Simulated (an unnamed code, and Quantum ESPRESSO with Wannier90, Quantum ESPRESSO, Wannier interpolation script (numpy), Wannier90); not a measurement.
# Do two codes agree on the Hall response of 2H WTe2 monolayer?

Aim: run one cell of 2H WTe2 monolayer through two programs and see how far the Hall conductivities agree.

Calculated with the unnamed code, and Quantum ESPRESSO with Wannier90; PBE, plane waves, spinors with spin–orbit coupling; Wannier interpolation.

## 1. The structure

The cell holds 3 atoms: 1 W and 2 Te. Its edges and angles: a = 3.822 Å, b = 3.822 Å, c = 16.890 Å, α = 90.0°, β = 90.0°, γ = 120.0°. own sheet built from covalent radii, 13 A of vacuum; start for a relaxation. Vacuum lies along c.

 

## 2. Coarse relaxation

The built sheet is only a guess, so atoms and in-plane cell are relaxed first, cheaply: no spin–orbit coupling and a coarse mesh. The height of the cell is held.

Contents of input.yaml:

```yaml
crystal:
  lattice:
    - [3.822, 0.0, 0.0]
    - [-1.911, 3.309949, 0.0]
    - [0.0, 0.0, 16.89]
  atoms:
    - { symbol: W, position: [0.0, 0.0, 0.5] }
    - { symbol: Te, position: [0.33333333, 0.66666667, 0.61502512] }
    - { symbol: Te, position: [0.33333333, 0.66666667, 0.38497488] }
kpoints:
  mp_grid: { grid: [5, 5, 1] }
scf:
  occupations: { method: fermi_dirac, width: 0.05 }
  max_iter: 100
hamiltonian:
  xc: pbe
relax:
  adjacent_minimum: "off"
  f_tol: 0.05
  max_steps: 40
  cell: { fix: [c, alpha, beta] }
```

Run with:

```sh
dft run input.yaml --threads 4 --pin off --max-ram 10240MiB --backend cpu --events-out ev --progress --plain --runs-dir out
```

Numbers of over 12 decimals in the logs are rounded to 6 here.

Output:

```text
Engine: dft, aarch64-unknown-linux-gnu
Pseudopotentials: kind: paw
Pseudopotential: W, paw, valence charge 14, recommended cutoff 420 eV (normal), W.paw
Pseudopotential: Te, paw, valence charge 16, recommended cutoff 420 eV (normal), Te.paw
Functional definition: PBE
  parameter kappa = 0.804
  parameter beta = 0.066725
  exchange = pbe_x(kappa = kappa, mu = beta*pi^2/3)
[...]
F+E_penalty+E_count = -24344.92892745 eV   max|allowed force component| = 1.211e-3 eV/Å   (the final SCF, on the basis selected at the relaxed cell)
  cell:  # Å, volume = 185.6049 Å³
    - [3.562169, 0, 0.0]
    - [-1.781085, 3.084929, 0.0]
    - [0.0, 0.0, 16.89]
  atoms:
    - { symbol: W, position: [3.700743442989875e-17, 3.2895496857430804e-17, 0.500000] }
    - { symbol: Te, position: [0.333333, 0.666667, 0.607261] }
    - { symbol: Te, position: [0.333333, 0.666667, 0.392739] }
[key lines of the parts left out:]
SCF converged after 8 iterations
Free energy (F): -24344.928927 eV
Fermi energy:    2.932375 eV
P = ⅓ Tr σ = -0.0045 GPa (-0.045 kbar)
```

The job ended after 3.7 s (4 threads of Arm Neoverse V2, shared host; peak memory 0.47 GiB).

The steps of the relaxation:

```
step  energy less that of the first step (eV)  largest force component (eV/Å)  pressure (GPa)  volume (Å³)
   1                                   0.0000                          2.2931           -5.83       213.67
   2                                  -0.7111                          0.1000           -1.99       206.11
   3                                  -0.8980                          0.2425            0.36       186.41
   4                                  -0.9020                          0.0804           -0.13       185.43
   5                                  -0.9024                          0.0017            0.00       185.60
  6*                                  -0.9006                          0.0012            0.00       185.60
```

Relaxation steps marked * repeat the geometry before them on a plane-wave basis chosen anew for their cell, so energy and pressure can jump there.

Forces are held to the 12 operations that the run works with; a distortion that breaks them can't arise in this run.

```
cell as run  before  after  change
      a (Å)   3.822  3.562  -6.8 %
      b (Å)   3.822  3.562  -6.8 %
```

The atoms that moved most (Å, along periodic axes as changes of fractional coordinates times the final cell, across vacuum about the mean position):

```
atom     dx     dy      dz  length
 Te2  0.000  0.000  -0.131   0.131
 Te3  0.000  0.000   0.131   0.131
```

Final coordinates:

```xyz
3
Lattice="3.5622 0.0000 0.0000 -1.7811 3.0849 0.0000 0.0000 0.0000 16.8900" Properties=species:S:1:pos:R:3
W     0.0000    0.0000    8.4450
Te    0.0000    2.0566   10.2566
Te    0.0000    2.0566    6.6334
```

## 3. Relaxation

A finer mesh and a tighter force limit finish the relaxation; a new start also renews the basis for the changed cell.

Contents of input.yaml:

```yaml
crystal:
  lattice:
    - [3.5621694896, 0.0, 0.0]
    - [-1.7810847448, 3.0849292706, 0.0]
    - [0.0, 0.0, 16.89]
  atoms:
    - { symbol: W, position: [0.0, 0.0, 0.5] }
    - { symbol: Te, position: [0.3333333333, 0.6666666667, 0.6072607253] }
    - { symbol: Te, position: [0.3333333333, 0.6666666667, 0.3927392747] }
kpoints:
  mp_grid: { grid: [8, 8, 1] }
scf:
  occupations: { method: fermi_dirac, width: 0.05 }
  max_iter: 100
hamiltonian:
  xc: pbe
relax:
  adjacent_minimum: "off"
  f_tol: 0.01
  max_steps: 60
  cell: { fix: [c, alpha, beta] }
```

Output:

```text
[...]
Crystal: 3 atoms, lattice volume = 185.605 Å³
Basis set: ecut = 420 eV, 3579 PW (Γ), exchange–correlation on 48×48×240 points (8 copies of the dense FFT grid, shifted against one another)
Bands: 28, of which v1, the nominal top of the filled ones, is band 23 counted from 1 (22 counted from 0)
Symmetry: 12 space group operations
[...]
k-points: 10 of 64 (time reversal used)
[...]
P = ⅓ Tr σ = -0.0036 GPa (-0.036 kbar)
--- Relaxed structure (3 steps of the walk, 2 accepted, 1 SCFs on fresh bases) ---
[...]
cell:  # Å, volume = 185.2351 Å³
    - [3.558619, 0.0, 0.0]
    - [-1.779309, 3.081854, 0.0]
    - [0.0, 0.0, 16.89]
  atoms:
    - { symbol: W, position: [0.0, -2.8783559898885975e-17, 0.500000] }
    - { symbol: Te, position: [0.333333, 0.666667, 0.607377] }
    - { symbol: Te, position: [0.333333, 0.666667, 0.392623] }
[key lines of the parts left out:]
SCF converged after 4 iterations
Free energy (F): -24344.933404 eV
Fermi energy:    2.973201 eV
```

Elapsed: 3.4 s, on 4 threads; peak memory 0.44 GiB.

Little changed from the start: no atom moved by 0.005 Å and no cell edge by 0.1 %.

## 4. SCF on spinors, the unnamed code

Without spin–orbit coupling the spin Hall conductivity of a non-magnetic crystal vanishes, so the run uses two-component states. It also sets the energy scale for the windows of the Wannier step. A path through the zone is solved too, as a test for the model.

Contents of input.yaml:

```yaml
crystal:
  lattice:
    - [3.5586188062, 0.0, 0.0]
    - [-1.7793094031, 3.0818542885, 0.0]
    - [0.0, 0.0, 16.89]
  atoms:
    - { symbol: W, position: [0.0, 0.0, 0.5] }
    - { symbol: Te, position: [0.3333333333, 0.6666666667, 0.6073770544] }
    - { symbol: Te, position: [0.3333333333, 0.6666666667, 0.3926229456] }
kpoints:
  mp_grid: { grid: [7, 7, 1] }
  band_path:
    path:
      - [0.0, 0.0, 0.0]
      - [0.5, 0.0, 0.0]
      - [0.3333333333, 0.3333333333, 0.0]
      - [0.0, 0.0, 0.0]
    npoints: 15
scf:
  occupations: { method: fermi_dirac, width: 0.05 }
  n_extra_bands: 12
  max_iter: 120
hamiltonian:
  xc: pbe
magnetization:
  noncollinear: true
  spin_orbit: true
output:
  write_bands: true
  eigenvalues: true
checkpoint:
  write: ck
```

Output:

```text
[...]
non-collinear run that drives no moment, with spin-orbit: no starting moment large enough to seed its density (crystal.atoms[].spin), no starting occupations that ask for one, no magnetisation constraint and no magnetic field, so the semilocal B_xc is pinned to zero
Crystal: 3 atoms, lattice volume = 185.235 Å³
Basis set: ecut = 420 eV, 3579 PW (Γ)
[...]
k-point 0: bands = [... 42 lower, 1.7563, 1.7563, 2.0733, 2.0733, 5.0973, 5.0973, 5.4897, 5.4897, ... 8 higher]
  k-point 1: bands = [... 42 lower, 1.5117, 1.5117, 1.9657, 1.9657, 4.5719, 4.5719, 4.7595, 4.7595, ... 8 higher]
  k-point 2: bands = [... 42 lower, 1.3400, 1.3400, 1.5950, 1.5950, 3.9992, 3.9992, 4.4549, 4.4549, ... 8 higher]
  k-point 7: bands = [... 42 lower, 0.5992, 0.6149, 2.0408, 2.4475, 3.6925, 3.8267, 4.5192, 4.6402, ... 8 higher]
[key lines of the parts left out:]
SCF converged after 9 iterations
Magnetization: |M| = 0.0000 μB,  M = (+0.0000, +0.0000, +0.0000) μB
Free energy (F): -24374.957453 eV
Fermi energy:    3.057297 eV
```

It took 20 s on 4 threads; peak memory 1.1 GiB.

Read from the output:

- Fermi energy: 3.057 eV
- gap, the smaller of mesh and path: 0.745 eV

The run, held to time reversal, converged; its Fermi energy lies at 3.06 eV on this program's zero.

## 5. Topological invariants

The run restarts from the converged density, follows the filled states over planes of the zone, and reads parities where the symmetry of the state allows it.

input.yaml, the sections that differ from step 4:

```yaml
kpoints:
  mp_grid: { grid: [7, 7, 1] }
checkpoint:
  read: ck
output:
  topological_invariants: true
# crystal, scf, hamiltonian, magnetization: as in step 4
```

Output:

```text
[...]
Crystal: 3 atoms, lattice volume = 185.235 Å³
Basis set: ecut = 420 eV, 3579 PW (Γ)
Bands: 58, of which v1, the nominal top of the filled ones, is band 46 counted from 1 (45 counted from 0)
Symmetry: 12 space group operations + 12 with time reversal
[...]
k-points: 8 of 49 (time reversal used)
[...]
--- Topological invariants of the lowest 46 bands, as many as the electrons (of this functional, at the state reached) ---
  two sampled axes: the sheet's index is ν = 0
  bands 46 and 47 are separated throughout the plane, as estimated from the states at the SCF's k-points
  smallest direct gap kept (no minimum is searched for): 0.7454 eV, known to 5.9e-4 eV, at k = (0.3319, 0.3319, 0.0000) in reciprocal vectors
  plane       ν
  k3 = 0      0
[key lines of the parts left out:]
Converged-ψ floor refinement (derivative, response, wavefunction or occupation consumer): ⟨swp⟩=8.5  Hψ=3089  notcnv=0
SCF converged after 3 iterations
Magnetization: |M| = 0.0000 μB,  M = (+0.0000, +0.0000, +0.0000) μB
Free energy (F): -24374.957453 eV
Fermi energy:    3.057347 eV
```

Wall time 23 s (4 threads); peak memory 1.1 GiB; 87 s of CPU time.

Planes of the zone:

```
normal   place  result
    b3  centre   ν = 0
```

The Z₂ index is 0: no edge states are protected by time reversal.

## 6. The Wannier set

Hall sums need up to millions of k-points, far too many to solve directly. Wannier functions carry the Hamiltonian from a coarse mesh to any point. States in the frozen window are kept exactly on the mesh, and the wide outer window gives the s and p orbitals states to project on.

Trial orbitals: W 6s, W 5d, Te 5s and Te 5p (28 spinor functions). The windows are counted from the Fermi energy of the run before: outer to 10.0 eV above it, frozen to 2.6 eV.

Changes to input.yaml since step 5:

```diff
@@ -23,2 +23,10 @@
 output:
-  topological_invariants: true
+  wannier:
+    kmesh: [5, 5, 1]
+    projections:
+      - { species: W, l: s, shell: 6 }
+      - { species: W, l: d, shell: 5 }
+      - { species: Te, l: s, shell: 5 }
+      - { species: Te, l: p, shell: 5 }
+    seedname: w
+    disentanglement: { window: [-10.69, 13.07], frozen_window: [-10.69, 5.7] }
```

Output:

```text
[...]
Crystal: 3 atoms, lattice volume = 185.235 Å³
Basis set: ecut = 420 eV, 3579 PW (Γ)
Bands: 58, of which v1, the nominal top of the filled ones, is band 46 counted from 1 (45 counted from 0)
Symmetry: 12 space group operations + 12 with time reversal
[...]
k-points: 8 of 49 (time reversal used)
Projection manifold: j_resolved (fully-relativistic pseudo-atomic orbitals)
[...]
k-point 0: bands = [... 42 lower, 1.7564, 1.7564, 2.0734, 2.0734, 5.0973, 5.0973, 5.4897, 5.4897, ... 8 higher]
  k-point 1: bands = [... 42 lower, 1.5118, 1.5118, 1.9658, 1.9658, 4.5719, 4.5719, 4.7596, 4.7596, ... 8 higher]
  k-point 2: bands = [... 42 lower, 1.3401, 1.3401, 1.5950, 1.5950, 3.9992, 3.9992, 4.4550, 4.4550, ... 8 higher]
  k-point 7: bands = [... 42 lower, 0.5993, 0.6150, 2.0408, 2.4476, 3.6926, 3.8268, 4.5193, 4.6403, ... 8 higher]
[key lines of the parts left out:]
SCF converged after 3 iterations
Magnetization: |M| = 0.0000 μB,  M = (+0.0000, +0.0000, +0.0000) μB
Free energy (F): -24374.957453 eV
Fermi energy:    3.057347 eV
```

The job ended after 18 s (4 threads; peak memory 1 GiB).

The run warns that some states missed the solver's threshold; the test on the path below shows whether that reached the model.

The run wrote the overlaps, projections and energies for the next step.

## 7. Berry-phase sums

Now the model is summed over the zone. Several meshes show the convergence; the finer ones use the symmetry of the state to skip equivalent points.

A script picks the subspace from the projections, lowers the spread by a short descent, and takes spin and orbital operators from the orthonormalised projections. Pairs of states closer than 0.02 eV are damped in the spin and orbital sums (the key broadening serves the optics alone). Meshes are rounded to multiples of the Wannier mesh, and the results are averaged over the point group, which imposes its zeros and equalities. The tops of the windows are set anew from the energies on the Wannier mesh. The cell holds 16.9 Å along the normal, vacuum included. Logs give S/cm of that cell; tables and results give the sheet's conductance, and components with a current or field along the normal have no meaning.

Contents of berry.in:

```
seed = w
model = projections
fermi_energy = 3.07184
temperature = 100
threads = 4
meshes = 55 55 1  115 115 1  170 170 1
reduce_mesh = true
outer_window = -10.69 12.64
frozen_window = -10.69 6.16
subspace_iterations = 15
spread_steps = 150
start = atomic
broadening = 0.05
plane = -0.5 -0.5 -0.0  1 0 0  0 1 0
plane_points = 61
bands_file = bands.tsv
path = 0 0 0  0.5 0 0  0.33333333 0.33333333 0  0 0 0
check_window = 1.87
```

Run with:

```sh
python berry.py berry.in
```

Output:

```text
Wannier interpolation of Berry-phase quantities

 bands 78, functions 28, k-points 25 (5 5 1), neighbours 8
 states in the outer window: 44 to 49; frozen: 24 to 26
 subspace: Omega_I = 48.6097 A^2 after 15 iterations; least singular value of the projections 3.42e-01; spread descent 150 steps; share on the trial orbitals 0.9742
 total spread 60.5553 A^2
   n      centre (A)                     spread (A^2)
   1    0.0002    0.0225    8.4451     4.3817
   2   -0.0015    0.0225    8.4449     4.3795
   3    0.0003   -0.0044    8.4449     1.9785
   4   -0.0048   -0.0045    8.4450     1.9800
   5    0.0000   -0.0058    8.4450     2.0029
   6    0.0009   -0.0058    8.4450     2.0027
[...]
sums are averaged over 24 operations of the point group (12 with time reversal)

 bands on the path within 1.87 eV of the Fermi level: miss against the run's own, r.m.s. 26.7 meV, largest 190 meV (662 levels)
 model ready after 3 s

 anomalous Hall conductivity at the Fermi level (S/cm)
   mesh            T = 0: yz          zx          xy    |  T: yz          zx          xy       seconds   points summed
   55   55    1          0.0         0.0         0.0  |         0.0         0.0         0.0       1.0      3025
  115  115    1          0.0         0.0         0.0  |         0.0         0.0         0.0       0.5      1400
  170  170    1          0.0         0.0         0.0  |         0.0         0.0         0.0       1.0      2850
 mesh 55 55 1: spin Hall z:xy x:yz y:zx       9.5       6.2       5.6; orbital     371.2     170.3     494.2; Nernst   0.000   0.000   0.000
 mesh 115 115 1: spin Hall z:xy x:yz y:zx       6.1       6.1       5.6; orbital     359.7     170.3     497.0; Nernst   0.000   0.000   0.000
 mesh 170 170 1: spin Hall z:xy x:yz y:zx       6.1       6.1       5.6; orbital     359.7     170.3     497.0; Nernst   0.000   0.000   0.000
 largest part removed by the averaging on the shifted mesh 55 55 1 (noise of model and mesh): ahc 0, shc 0, ohc 7

 at the Fermi level, T = 100 K: states below 18.000, density of states 0.000 /eV a cell
[...]
plasma energies xx yy zz (eV):    0.000    0.000    0.000
[...]
spin Hall conductivity ((hbar/e) S/cm); rows current, columns field
   x         0.0        0.0        0.0
             0.0        0.0        6.1
             0.0       -5.6        0.0
   y         0.0        0.0       -6.1
             0.0        0.0        0.0
             5.6        0.0        0.0
   z         0.0        6.1        0.0
            -6.1        0.0        0.0
             0.0        0.0        0.0
 orbital (atom-centred) Hall conductivity ((hbar/e) S/cm); rows current, columns field
   x         0.0        0.0        0.0
             0.0        0.0      170.3
             0.0     -497.0        0.0
   y         0.0        0.0     -170.3
             0.0        0.0        0.0
           497.0        0.0        0.0
   z         0.0      359.7        0.0
          -359.7        0.0        0.0
             0.0        0.0        0.0
[...]
curvature map on 61 x 61 points: largest |Omega| x y z (A^2)        0.6        0.6       52.4

 done after 7 s
```

The job ended after 7.6 s (4 threads; peak memory 0.15 GiB).

The model follows the run's bands within 1.87 eV of the Fermi energy to 27 meV r.m.s. and 190 meV at worst, inside the 50 and 400 meV that were set as limits.

On the meshes from coarse to fine the spin Hall component z:xy at 100 K reads 0.041, 0.027 and 0.027 (hbar/e) e²/h. The value is small.

T = 100 K, mesh [170, 170, 1]. Table of spin Hall conductivity, z:xy by shift of the Fermi energy, zero at the neutral filling:

shift of the Fermi energy (eV), spin Hall conductivity, z:xy ((hbar/e) e²/h) and a bar from the least value:
```
    -1.50      -1.25 
    -1.40      -0.61 #####
    -1.30      -0.46 ######
    -1.20      -0.28 ########
    -1.10      -0.30 #######
    -1.00      -0.32 #######
    -0.90      -0.30 #######
    -0.80      -0.27 ########
    -0.65      -0.18 ########
    -0.55      -0.12 #########
    -0.45      -0.05 #########
    -0.35       0.03 ##########
    -0.25       0.03 ##########
    -0.15       0.03 ##########
    -0.05       0.03 ##########
     0.00       0.03 ##########
     0.05       0.03 ##########
     0.15       0.03 ##########
     0.25       0.03 ##########
     0.35       0.03 ##########
     0.45       0.05 ##########
     0.55       0.00 ##########
     0.65      -0.05 #########
     0.80      -0.01 ##########
     0.90       0.17 ###########
     1.00       0.93 #################
     1.10       2.06 ##########################
     1.20       2.61 ##############################
     1.30       0.68 ###############
     1.40       0.68 ###############
     1.50       0.62 ###############
```

## 8. SCF on spinors, Quantum ESPRESSO

The second program starts from the same cell.

Contents of scf.in:

```
&control
  calculation = 'scf', prefix = 'w', outdir = './tmp', pseudo_dir = './pseudo'
/
&system
  ibrav = 0, nat = 3, ntyp = 2
  ecutwfc = 68
  occupations = 'smearing', smearing = 'fd', degauss = 0.003675
  nbnd = 59
  noncolin = .true., lspinorb = .true.
/
&electrons
  conv_thr = 1e-09, mixing_beta = 0.4, mixing_mode = 'plain', electron_maxstep = 100
/
CELL_PARAMETERS angstrom
 3.55861881 0.00000000 0.00000000
 -1.77930940 3.08185429 0.00000000
 0.00000000 0.00000000 16.89000000
ATOMIC_SPECIES
 W 1.0 W.upf
 Te 1.0 Te.upf
ATOMIC_POSITIONS crystal
 W 0.00000000 -0.00000000 0.50000000
 Te 0.33333333 0.66666667 0.60737705
 Te 0.33333333 0.66666667 0.39262295
K_POINTS automatic
 7 7 1 0 0 0
```

Run with:

```sh
OMP_NUM_THREADS=1 mpirun -n 4 pw.x -nk 4 -in scf.in > scf.out
```

Output:

```text
[excerpt: banner, timings and solver notes left out]
Program PWSCF v.7.5 starts
     bravais-lattice index     =            0
     lattice parameter (alat)  =       6.7248  a.u.
     unit-cell volume          =    1250.0282 (a.u.)^3
     number of atoms/cell      =            3
     number of atomic types    =            2
     number of electrons       =        46.00
     number of Kohn-Sham states=           59
[...]
Called by electrons:
     Called by c_bands:
     Called by *egterg:
     Called by h_psi:
     General routines
     Parallel routines
=------------------------------------------------------------------------------=
   JOB DONE.
=------------------------------------------------------------------------------=
=------------------------------------------------------------------------------=
   JOB DONE.
=------------------------------------------------------------------------------=
[key lines of the parts left out:]
!    total energy              =    -571.24789595 Ry
the Fermi energy is     3.1466 ev
convergence has been achieved in  10 iterations
```

This step gave:

```
Fermi energy : 3.147 eV
```

The run, held to time reversal, converged; its Fermi energy lies at 3.15 eV on this program's zero.

(Continued in part 2 of 2.)

[Logs and program files are shortened in this print: banners, set-up blocks, solver, clock and traceback lines can be left out without a mark of their own.]

[Logs are printed without paths, hosts, clocks, repeated set-up lines and the standing remarks that a program may print on its own settings, such as how far it seeks lower states.]

[Hosts, paths, dates, database ids (printed as entryN), source tags and the programs' standing remarks are cut or masked in the printed files.]

[Where a cell is said to come from a database of computed structures, the database is the Materials Project.]

[Lattice constants of own cells that a recipe calls measured were typed without a cited source.]
